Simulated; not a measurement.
# The stack of Ti2CO2 MXene under 1T-CrSSe, shifted by two thirds of the diagonal under a gate, part 3 of 3

Wanted: Fermi level and gate voltage of the stack of Ti2CO2 MXene under 1T-CrSSe, shifted by two thirds of the diagonal as it is charged.

Plane-wave DFT, PBEsol-D3(BJ), built-in PAW.

So far. Step 8 (Gated layer, added electrons 11×10¹³ per cm², start …): Against the uncharged case this takes +9.53 V.

### Step 9. Gated layer, added electrons -2×10¹³ per cm²

input.yaml

```yaml
crystal:
  lattice:
    - [2.9921023961, 0.0, 0.0]
    - [-1.4960511981, 2.5912366858, 0.0]
    - [0.0, 0.0, 51.0535965667]
  atoms:
    - { symbol: O, position: [0.3333333333, 0.6666666667, 0.3995800761] }
    - { symbol: Ti, position: [0.6666666667, 0.3333333333, 0.4173529835] }
    - { symbol: C, position: [0.0, 0.0, 0.442696995] }
    - { symbol: Ti, position: [0.3333333333, 0.6666666667, 0.4677132099] }
    - { symbol: O, position: [0.6666666667, 0.3333333333, 0.4858795491] }
    - { symbol: Se, position: [0.3333333333, 0.6666666667, 0.5393613403] }
    - { symbol: Cr, position: [0.6666666667, 0.3333333333, 0.5722425377] }
    - { symbol: S, position: [0.0, 0.0, 0.6004199239] }
  periodic: [true, true, false]
  symmetry: { detect: true }
total_charge: 0.015506
kpoints:
  mp_grid: { grid: [42, 42, 1] }
  band_path:
    path: [[0, 0, 0], [0.5, 0, 0], [0.33333333, 0.33333333, 0], [0, 0, 0]]
    npoints: 16
hamiltonian:
  xc: pbesol
  dispersion: d3bj
scf:
  occupations: { method: fermi_dirac, width: 0.05 }
  convergence: { dr2_threshold: 1.0e-10 }
output:
  forces: true
  eigenvalues: true
  dos: { projected: true, e_range: [-3, 3], de: 0.01 }
  write_potential: true
  write_density: true
  volumetric_format: npy
  elf: true
external_charges:
  - { charge: 0, barrier: 10, axis: 3, height: 35.154, sigma: 0.25 }
  - { charge: -0.015506, axis: 3, height: 36.654, sigma: 0.5 }
```

Run with:

```sh
$ dft run input.yaml --threads 4 --pin off --max-ram 12288MiB --backend cpu --events-out ev --progress --plain --runs-dir out
```

Numbers of over 12 decimals in the logs are rounded to 6 here.

The program printed:

```text
[...]
Crystal: 8 atoms, lattice volume = 395.831 Å³
Basis set: ecut = 420 eV, 7527 PW (Γ), exchange–correlation on 40×40×720 points (8 copies of the dense FFT grid, shifted against one another)
Bands: 46, of which v1, the nominal top of the filled ones, is band 38 counted from 1 (37 counted from 0)
Symmetry: 6 space group operations
[...]
k-points: 169 of 1764 (time reversal used)
[...]
--- Band table (eV; the first three rows and the last of 169) ---
  k-point 0: bands = [... 34 lower, -7.0341, -7.0341, -6.6216, -6.6216, -5.9220, -5.9220, -5.0267, -5.0267, ... 4 higher]
  k-point 1: bands = [... 34 lower, -7.0481, -7.0455, -6.7177, -6.6855, -5.8692, -5.8577, -5.1036, -5.0248, ... 4 higher]
  k-point 2: bands = [... 34 lower, -7.0826, -7.0782, -6.9420, -6.8320, -5.7801, -5.7115, -5.1544, -5.0168, ... 4 higher]
  k-point 168: bands = [... 34 lower, -9.6771, -9.5747, -9.4203, -6.2646, -5.9862, -5.7932, -5.3429, -4.9450, ... 4 higher]
[key lines of the parts left out:]
SCF converged after 19 iterations
Free energy (F): -15983.284255 eV
Fermi energy:    -6.351726 eV
```

Elapsed: 4.3 min, on 4 threads of Arm Neoverse V1, shared host; peak memory 2.2 GiB; 17 min of CPU time.

The density of states has structure finer than the step of the table below, so its rows give means over 0.1 eV, whole bins alone (the curve runs from -3 to 1.99 eV). Peaks (eV: height): -2.17: 10.5, 0.56: 14.1, 0.92: 17.0, 1.45: 13.1, 1.56: 15.0, 1.65: 11.8, 1.71: 15.0.

The density of states by energy, zero at the Fermi level; means over each step:

| energy (eV) | density of states (states/eV a cell) |
| --- | --- |
| -2.9 | 6.10 |
| -2.8 | 5.92 |
| -2.7 | 6.11 |
| -2.6 | 5.01 |
| -2.5 | 4.20 |
| -2.4 | 4.75 |
| -2.3 | 5.37 |
| -2.2 | 6.76 |
| -2.1 | 4.69 |
| -2.0 | 3.80 |
| -1.9 | 4.16 |
| -1.8 | 3.57 |
| -1.7 | 2.75 |
| -1.6 | 2.75 |
| -1.5 | 2.29 |
| -1.4 | 2.10 |
| -1.3 | 2.47 |
| -1.2 | 2.38 |
| -1.1 | 1.73 |
| -1.0 | 1.85 |
| -0.9 | 2.29 |
| -0.8 | 4.21 |
| -0.7 | 4.85 |
| -0.6 | 2.48 |
| -0.5 | 1.99 |
| -0.4 | 1.66 |
| -0.3 | 1.35 |
| -0.2 | 1.07 |
| -0.1 | 0.930 |
| 0.0 | 1.55 |
| 0.1 | 1.80 |
| 0.2 | 3.49 |
| 0.3 | 5.67 |
| 0.4 | 4.24 |
| 0.5 | 9.33 |
| 0.6 | 8.13 |
| 0.7 | 3.76 |
| 0.8 | 3.88 |
| 0.9 | 11.9 |
| 1.0 | 2.71 |
| 1.1 | 2.31 |
| 1.2 | 2.45 |
| 1.3 | 3.11 |
| 1.4 | 7.14 |
| 1.5 | 11.7 |
| 1.6 | 9.43 |
| 1.7 | 10.1 |
| 1.8 | 4.73 |
| 1.9 | 3.86 |

Against the uncharged case this takes -1.81 V.

### Step 10. Gated layer, added electrons -6×10¹³ per cm²

input.yaml, as its differences from that of step 9:

```diff
@@ -16,3 +16,3 @@
   symmetry: { detect: true }
-total_charge: 0.015506
+total_charge: 0.046519
 kpoints:
@@ -38,2 +38,2 @@
   - { charge: 0, barrier: 10, axis: 3, height: 35.154, sigma: 0.25 }
-  - { charge: -0.015506, axis: 3, height: 36.654, sigma: 0.5 }
+  - { charge: -0.046519, axis: 3, height: 36.654, sigma: 0.5 }
```

The program printed:

```text
[...]
Crystal: 8 atoms, lattice volume = 395.831 Å³
Basis set: ecut = 420 eV, 7527 PW (Γ), exchange–correlation on 40×40×720 points (8 copies of the dense FFT grid, shifted against one another)
Bands: 46, of which v1, the nominal top of the filled ones, is band 38 counted from 1 (37 counted from 0)
Symmetry: 6 space group operations
[...]
k-points: 169 of 1764 (time reversal used)
[...]
--- Band table (eV; the first three rows and the last of 169) ---
  k-point 0: bands = [... 34 lower, -8.8319, -8.8319, -8.4467, -8.4467, -7.7473, -7.7473, -6.8519, -6.8519, ... 4 higher]
  k-point 1: bands = [... 34 lower, -8.8444, -8.8432, -8.5428, -8.5106, -7.6945, -7.6830, -6.9286, -6.8499, ... 4 higher]
  k-point 2: bands = [... 34 lower, -8.8758, -8.8687, -8.7668, -8.6572, -7.6053, -7.5368, -6.9792, -6.8420, ... 4 higher]
  k-point 168: bands = [... 34 lower, -11.4030, -11.3980, -11.2420, -8.0595, -7.7740, -7.5906, -7.1681, -6.7665, ... 4 higher]
[key lines of the parts left out:]
SCF converged after 18 iterations
Free energy (F): -15983.015635 eV
Fermi energy:    -8.177426 eV
```

It took 4.1 min on 4 threads; peak memory 2.2 GiB.

The density of states has structure finer than the step of the table below, so its rows give means over 0.2 eV, whole bins alone (the curve runs from -3 to 1.99 eV). Peaks (eV: height): 0.53: 11.4, 0.58: 14.2, 0.97: 20.2, 1.51: 12.3, 1.56: 13.5, 1.65: 13.3, 1.71: 14.4.

Density of states against energy, zero at the Fermi level; means over each step:

energy (eV), density of states (states/eV a cell) and a bar from the least value:
```
     -2.8        6.3 #################
     -2.6        5.7 ###############
     -2.4        4.6 ###########
     -2.2        6.1 ################
     -2.0        4.2 ##########
     -1.8        3.6 ########
     -1.6        2.7 #####
     -1.4        2.2 ###
     -1.2        2.3 ####
     -1.0        1.7 ##
     -0.8        3.2 #######
     -0.6        3.8 #########
     -0.4        1.8 ##
     -0.2        1.2 
      0.0        1.5 #
      0.2        2.9 ######
      0.4        5.4 ##############
      0.6        8.2 #######################
      0.8        4.0 ##########
      1.0        6.9 ###################
      1.2        2.6 #####
      1.4        7.4 ####################
      1.6       10.3 ##############################
      1.8        5.8 ###############
```

Against the uncharged case this takes -5.46 V.

### Step 11. The series together

This step: plane-wave DFT, PBEsol-D3(BJ), built-in PAW; charging by gates.

The potential behind each gate is read from every run and counted from the uncharged case.

Voltage on the gate against the layer's Fermi level, from the uncharged case. Table of gate voltage by added electrons:

| added electrons (10¹³ per cm²) | gate voltage (V) |
| --- | --- |
| -6.00 | -5.46 |
| -2.00 | -1.81 |
| 0.00 | 0 |
| 1.00 | 0.899 |
| 2.00 | 1.79 |
| 4.00 | 3.57 |
| 7.00 | 6.18 |
| 11.00 | 9.53 |

Charge step over voltage step between neighbouring densities. Total capacitance against added electrons:

| added electrons (10¹³ per cm²) | total capacitance (µF/cm²) |
| --- | --- |
| -4.00 | 1.76 |
| -1.00 | 1.77 |
| 0.50 | 1.78 |
| 1.50 | 1.79 |
| 3.00 | 1.81 |
| 5.50 | 1.84 |
| 9.00 | 1.92 |

Work function of the face away from the gate. The work function of the far face stays at 5.66 eV for added electrons from -6 to 11 × 1e13 /cm².

By hand: 10¹³ electrons per cm² are 0.001 e/Å², which by Gauss's law end a field of 0.181 V/Å. At 11×10¹³ electrons per cm² the field towards a gate is 1.990 V/Å, which over the 6 Å from the outer atoms would drop 11.94 V; the run needs 9.53 V.

### Step 12. A changed input

This step: plane-wave DFT, PBEsol-D3(BJ), built-in PAW.

An input spoilt on purpose, to show how the run answers: it repeats the earlier run at 1 × 10¹³ added electrons per cm² with basis.ecutwfc to 40 Ry/bohr, and scf.max_iter set to 60.

input.yaml, the sections that differ from step 10:

```yaml
total_charge: -0.007753
kpoints:
  mp_grid: { grid: [42, 42, 1] }
scf:
  occupations: { method: fermi_dirac, width: 0.05 }
  convergence: { dr2_threshold: 1.0e-10 }
  max_iter: 60
output:
  forces: true
  eigenvalues: true
  write_potential: true
  write_density: true
  volumetric_format: npy
external_charges:
  - { charge: 0, barrier: 10, axis: 3, height: 35.154, sigma: 0.25 }
  - { charge: 0.007753, axis: 3, height: 36.654, sigma: 0.5 }
basis:
  ecutwfc: "40 Ry/bohr"
# crystal, hamiltonian: as in step 10
```

The program printed:

```text
Error: YAML parse error: error: line 37 column 12: unknown unit factor `Ry/bohr`
  --> <input>:37:12
   |
35 |   - { charge: 0.007753, axis: 3, height: 36.654, sigma: 0.5 }
36 | basis:
37 |   ecutwfc: "40 Ry/bohr"
   |            ^ unknown unit factor `Ry/bohr`
```

Elapsed: 0.03 s, on 4 threads; peak memory 0.023 GiB.

The input was rejected at the start.

The program's message: “Error: YAML parse error: error: line 37 column 12: unknown unit factor `Ry/bohr`”

The fault put into the input: a cutoff in the wrong unit.

### Step 13. The same run with other settings

An input spoilt on purpose, to show how the run answers: it repeats the earlier run at 1 × 10¹³ added electrons per cm² with scf.occupations from method: fermi_dirac, width: 0.05 to method: methfessel_paxton, width: 1.0, and scf.max_iter set to 50.

input.yaml, as its differences from that of step 12:

```diff
@@ -23,5 +23,5 @@
 scf:
-  occupations: { method: fermi_dirac, width: 0.05 }
+  occupations: { method: methfessel_paxton, width: 1.0 }
   convergence: { dr2_threshold: 1.0e-10 }
-  max_iter: 60
+  max_iter: 50
 output:
@@ -35,3 +35 @@
   - { charge: 0.007753, axis: 3, height: 36.654, sigma: 0.5 }
-basis:
-  ecutwfc: "40 Ry/bohr"
```

The program printed:

```text
band count auto-derived: 58 (N_el = 76.0; filled up to band 39; 47 by the electrons, moments and atoms)
[...]
Crystal: 8 atoms, lattice volume = 395.831 Å³
Basis set: ecut = 420 eV, 7527 PW (Γ), exchange–correlation on 40×40×720 points (8 copies of the dense FFT grid, shifted against one another)
Bands: 58, of which v1, the nominal top of the filled ones, is band 38 counted from 1 (37 counted from 0)
Symmetry: 6 space group operations
[...]
k-points: 169 of 1764 (time reversal used)
[...]
SCF iter   1: F=—  HF=-15997.092140 eV  |F-HF|=—  |Δ(HF+E_count)|=         —  Δρ=1.23e-1  dr2=4.27e2  ethr=3.10e-3  ⟨swp⟩=17.6  Hψ=82220  notcnv=0
[...]
SCF iter  18: F=-15983.262705 eV  HF=-15983.262705 eV  |F-HF|=5.64e-11  |Δ(HF+E_count)|=  2.82e-10  S|Δr|=    0.00e0  Δρ=7.09e-8  dr2=2.36e-11  ethr=1.00e-12  ⟨swp⟩=32.3  Hψ=95146  notcnv=0
SCF 1 converged in 18 iterations: F = -15983.262705 eV  dr2 = 2.36e-11
[...]
SCF converged after 18 iterations
Stability not checked: this state was not tested for a lower state beside it, because cold or Methfessel-Paxton smearing, or corrected tetrahedra, fill the levels in a way that the test cannot read (fill_not_monotonic; see scf.lower_state_search)
Free energy (F): -15983.262705 eV
[...]
Internal energy: -15983.529515 eV  (E = F + TS)
E sigma→0 (E₀):  -15983.329407 eV
Entropy (-TS):   0.266811 eV (33.351 meV/atom)
Fermi energy:    -5.154278 eV
[...]
--- Forces (eV/Å), atoms and charges each counted from 1 ---
  atom   1  O     -0.00000000    -0.00000000    -0.03211927
  atom   2  Ti     0.00000000    -0.00000000     0.10679408
  atom   3  C      0.00000000     0.00000000     0.01250162
  atom   4  Ti    -0.00000000     0.00000000    -0.18814660
  atom   5  O      0.00000000     0.00000000     0.11132412
  atom   6  Se    -0.00000000    -0.00000000    -0.07504900
  atom   7  Cr     0.00000000     0.00000000     0.06765169
  atom   8  S      0.00000000    -0.00000000    -0.00253339
  external charge   1     0.00000000     0.00000000     0.00027786
  external charge   2     0.00000000     0.00000000    -0.00070121
  max |Σ_I F_I| component, the external charges' with the atoms': 1.10e-7 eV/Å
--- Band table (eV; the first three rows and the last of 169) ---
  k-point 0: bands = [... 34 lower, -5.7863, -5.7863, -5.1706, -5.1706, -4.4899, -4.4899, -3.6020, -3.6020, ... 16 higher]
  k-point 1: bands = [... 34 lower, -5.8012, -5.7978, -5.2680, -5.2358, -4.4359, -4.4243, -3.6752, -3.6000, ... 16 higher]
  k-point 2: bands = [... 34 lower, -5.8397, -5.8308, -5.4945, -5.3841, -4.3456, -4.2764, -3.7338, -3.6589, ... 16 higher]
  k-point 168: bands = [... 34 lower, -8.3468, -8.1393, -7.9869, -5.0125, -4.7384, -4.5538, -3.9091, -3.5343, ... 16 higher]
```

Elapsed: 4.4 min, on 4 threads; peak memory 2.8 GiB; 17 min of CPU time.

| quantity | this run | earlier run | difference |
| --- | --- | --- | --- |
| potential beyond the upper barrier and gate, less the barrier, from the Fermi level (eV) | 4.380 | 4.337 | 0.043 |

It moves by +0.0435 eV.

The fault (a smearing of electronvolts) shows in the results, which are not taken further.

### Step 14. What came out

```
gap with uncharged gates                        : none
gate voltage at 6×10¹³ holes per cm²            : -5.46 V
gate voltage at 11×10¹³ electrons per cm²       : +9.53 V
total capacitance near 9×10¹³ electrons per cm² : 1.92 µF/cm²
```

What this shows: Putting 11×10¹³ electrons per cm² on the layer takes +9.53 V on the gate; how far the Fermi level moves against the bands is taken for single layers without spin and with an even electron count alone. Plates 6 Å apart would give 1.48 µF/cm² in vacuum; the computed total runs from 1.8 to 1.92 µF/cm². A value over that of the plates means that the screening charge has its centre outside the outer atoms; a low density of states works the other way. Few carriers sample few k-points, so the slopes at the lowest densities depend on the mesh and on the temperature. The gates are charged sheets behind model barriers, not atoms. The first relaxation ran with spin and lost its moment, and the later runs have none; other magnetic states were not tried. Spin-orbit coupling is left out. The MXene's terminations sit over the metal atoms of its far layer; the site over carbon or nitrogen, which some compounds prefer, was not run. With this functional, D3(BJ) tends to leave the relaxed cell short of measured lattice constants, by some per cent.

[Logs are printed without paths, hosts, clocks, repeated set-up lines and the standing remarks that a program may print on its own settings, such as how far it seeks lower states.]

[Hosts, paths, dates, database ids (printed as entryN), source tags and the programs' standing remarks are cut or masked in the printed files.]

[Maps of the electrostatic potential energy from the program leave out the sawtooth potential of an applied field or a dipole correction, so their vacuum need not be flat; planar profiles and work functions include it.]

[The density of states shown here was stored with 400 of the rows of the run's finer table, so its peaks can read low, often by over a quarter, or be missed, and its means over a window can be off by a tenth or more.]
